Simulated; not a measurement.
# 1T-HgClI monolayer in a perpendicular field, part 2 of 2

Wanted: the out-of-plane response of the 1T-HgClI monolayer. A positive field points along +c.

Plane-wave DFT, PBE-D3(BJ), built-in PAW (the session's first sound run).

So far. Step 11 (Field on, atoms free, field -0.1 V/Å): The dipole is -0.108 e·Å, -0.0427 e·Å from its value without field, and the gap on the mesh 1.593 eV. Step 12 (Response, atoms relaxed): The induced dipole is that of a conductor 5.19 Å thick.

## 13. With spin-orbit coupling, k-mesh 12×12×1

This step: plane-wave DFT, PBE, fully relativistic PAW with spin-orbit coupling.

Heavy atoms split their bands by spin-orbit coupling, so this run uses fully relativistic files and two-component states.

input.yaml reads:

```yaml
crystal:
  lattice:
    - [4.1346503928, 0.0, 0.0]
    - [-2.0673251964, 3.5807122759, 0.0]
    - [0.0, 0.0, 21.2029045051]
  atoms:
    - { symbol: I, position: [0.6666666667, 0.3333333333, 0.4244701474] }
    - { symbol: Hg, position: [0.0, 0.0, 0.5095870812] }
    - { symbol: Cl, position: [0.3333333333, 0.6666666667, 0.5755298526] }
kpoints:
  mp_grid: { grid: [12, 12, 1] }
  band_path:
    path: [[0, 0, 0], [0.5, 0, 0], [0.33333333, 0.33333333, 0], [0, 0, 0]]
    npoints: 16
hamiltonian:
  xc: pbe
  pseudopotentials: { kind: paw_fr }
magnetization:
  noncollinear: true
  spin_orbit: true
scf:
  occupations: { method: fermi_dirac, width: 0.02585 }
  convergence: { dr2_threshold: 1.0e-09 }
efield:
  axis: 3
  dipole_correction: true
  ramp_position: 0.97
  ramp_width: 0.06
  amplitude: 0
output:
  write_potential: true
  write_density: true
  volumetric_format: npy
```

Started as:

```
$ dft run input.yaml --threads 4 --pin off --max-ram 6144MiB --backend cpu --events-out ev --progress --plain --runs-dir out
```

It took 27 s on 4 threads of Intel Xeon 6975P-C (Granite Rapids), shared host; peak memory 1.9 GiB; 1.7 min of CPU time.

Numbers from this step:

```yaml
gap_on_the_k_mesh: 1.296 eV
dipole_along_the_normal: -0.06989 e·Å
gap_along_the_path: 1.288 eV
smallest_direct_gap_along_the_path: 1.309 eV
step_between_the_vacuum_levels: 0.8542 eV
ionisation_energy_upper_face: 6.421 eV
electron_affinity_upper_face: 5.133 eV
ionisation_energy_lower_face: 5.567 eV
gap_the_smaller_of_path_and_mesh: 1.288 eV
```

The electronic bands at the labelled points (eV, zero at the Fermi level of the run, which the smearing sets inside the gap):

```tsv
point	band 41	band 42	band 43	band 44	band 45	band 46	band 47	band 48
Γ	-1.26	-1.26	-0.63	-0.63	0.68	0.68	3.56	3.56
halfway	-2.17	-1.88	-1.18	-1.13	1.08	1.25	3.91	4.23
M	-1.79	-1.79	-1.26	-1.26	0.67	0.67	4.13	4.13
halfway	-2.08	-1.79	-1.60	-1.48	0.89	1.04	4.65	4.83
K	-2.32	-1.98	-1.62	-1.54	1.06	1.22	4.72	5.25
halfway	-2.18	-1.79	-1.48	-1.38	1.14	1.34	4.32	4.72
Γ	-1.26	-1.26	-0.63	-0.63	0.68	0.68	3.56	3.56
```

The gap is 1.29 eV, with the valence edge 6.42 eV and the conduction edge 5.13 eV under the upper vacuum level.

## 14. With spin-orbit coupling, k-mesh 12×12×1, field 0.3 V/Å

The same in a field along the normal.

Edit input.yaml of step 13 so:

```diff
@@ -11,5 +11,3 @@
   mp_grid: { grid: [12, 12, 1] }
-  band_path:
-    path: [[0, 0, 0], [0.5, 0, 0], [0.33333333, 0.33333333, 0], [0, 0, 0]]
-    npoints: 16
+  band_path: { path: [[0, 0, 0], [0.12, 0, 0]], npoints: 24 }
 hamiltonian:
@@ -28,3 +26,3 @@
   ramp_width: 0.06
-  amplitude: 0
+  amplitude: 0.3
 output:
```

Wall time 21 s (4 threads); peak memory 1.9 GiB.

This step gave:

* gap on the k-mesh: 1.331 eV
* dipole along the normal: 0.04993 e·Å
* gap along the path: 1.329 eV
* smallest direct gap along the path: 1.334 eV
* gap, the smaller of path and mesh: 1.329 eV

The dipole is 0.0499 e·Å, and the gap 1.329 eV.

## 15. Spin splitting near the zone centre

This step: plane-wave DFT, PBE, fully relativistic PAW with spin-orbit coupling; spin splitting near the zone centre.

Levels that meet at the zone centre are followed outwards; a split that grows in proportion to k gives the Rashba parameter as ΔE/2k.

Numbers from this step:

```
largest split over 2k that stays linear in k : 0.5604 eV Å
```

Groups of levels that meet at the zone centre and whose split, tested at two k, grows in proportion to k or stays under 1 meV; groups that fail this test are left out. Spin splitting, by row:

```tsv
level at the first point (eV from the Fermi level)	states	split at k = 0.026 1/A (eV)	split over 2k (eV Å)
-2.366	2	0.0096	0.1824
-1.263	2	0.0204	0.3875
0.6919	2	0.0295	0.5604
```

## 16. The same run with other settings

This step: plane-wave DFT, PBE-D3(BJ), built-in PAW.

A run with a changed input: it repeats the earlier run at 0.03 V/Å with efield.dipole_correction from true to false and efield.amplitude from 0.03 to 0.02.

input.yaml, the sections that differ from step 14:

```yaml
kpoints:
  mp_grid: { grid: [18, 18, 1] }
  band_path:
    path: [[0, 0, 0], [0.5, 0, 0], [0.33333333, 0.33333333, 0], [0, 0, 0]]
    npoints: 16
hamiltonian:
  xc: pbe
  dispersion: d3bj
scf:
  occupations: { method: fermi_dirac, width: 0.02585 }
  convergence: { dr2_threshold: 1.0e-10 }
efield:
  axis: 3
  dipole_correction: false
  ramp_position: 0.97
  ramp_width: 0.06
  amplitude: 0.02
# crystal, output: as in step 14
# magnetization: removed
```

Elapsed: 6.3 s, on 4 threads; peak memory 0.93 GiB.

```tsv
quantity	this run	earlier run	difference
dipole along the normal (e·Å)	-0.07429	-0.05328	-0.021
gap along the path (eV)	1.587	1.593	-0.0059
smallest direct gap along the path (eV)	1.587	1.593	-0.0059
gap on the k-mesh (eV)	1.587	1.593	-0.0059
```

The applied field differs, and the slope found earlier predicts a dipole of -0.0573 e·Å; this run gives -0.0743 e·Å, 0.017 e·Å less.

With the dipole correction off, the periodic images add a field of their own to the typed one.

These numbers are not those of the isolated slab.

## 17. The same run with other settings

Another changed input: it repeats the earlier run at 0.03 V/Å with efield.dipole_correction from true to false and efield.amplitude from 0.03 to 0.2.

Edit input.yaml of step 16 so:

```diff
@@ -25,3 +25,3 @@
   ramp_width: 0.06
-  amplitude: 0.02
+  amplitude: 0.2
 output:
```

Run time: 6.3 s. Hardware: 4 threads; peak memory 0.92 GiB; 24 s of CPU time.

```tsv
quantity	this run	earlier run	difference
dipole along the normal (e·Å)	0.01871	-0.05328	0.072
gap along the path (eV)	1.612	1.593	0.019
smallest direct gap along the path (eV)	1.612	1.593	0.019
gap on the k-mesh (eV)	1.612	1.593	0.019
```

The applied field differs, and the slope found earlier predicts a dipole of 0.0143 e·Å; this run gives 0.0187 e·Å, 0.0044 e·Å more.

With the dipole correction off, the periodic images add a field of their own to the typed one.

Besides the dipole, what moves beyond 0.01 in its unit (for the dipole 0.5 % and 5e-5 e·Å): gap along the path (+0.0191 eV), smallest direct gap along the path (+0.0191 eV) and gap on the k-mesh (+0.0191 eV).

These numbers are not those of the isolated slab.

## 18. Summary of results

```yaml
gap_without_field: 1.59 eV
ionisation_energy_upper_face: 6.73 eV
electron_affinity_upper_face: 5.14 eV
step_between_the_vacuum_levels: 0.797 eV
equivalent_conductor_thickness_atoms_held: 4.86 Å
equivalent_conductor_thickness_atoms_relaxed: 5.19 Å
largest_split_over_2k_that_stays_linear_in_k_at_0p3_v_a: 0.560 eV Å
```

In words: The induced dipole equals that of a perfect conductor 4.86 Å thick, while the outer atoms lie 3.20 Å apart; an out-of-plane ε follows only once a thickness t is chosen, by 1 − 1/ε = 4.86 Å / t. The two faces differ: the vacuum level above lies 0.80 eV higher than the one below. The gap goes from 1.59 eV to 1.56 eV at -0.25 V/Å. Letting the atoms follow the field adds 0.33 Å to the equivalent conductor thickness: the ionic part of the response. Semilocal functionals give gaps that are too small, and excitons are not included. The field series itself is without spin-orbit coupling.

[Logs are printed without paths, hosts, clocks, repeated set-up lines and the standing remarks that a program may print on its own settings, such as how far it seeks lower states.]

[Hosts, paths, dates, database ids (printed as entryN), source tags and the programs' standing remarks are cut or masked in the printed files.]

[Maps of the electrostatic potential energy from the program leave out the sawtooth potential of an applied field or a dipole correction, so their vacuum need not be flat; planar profiles and work functions include it.]
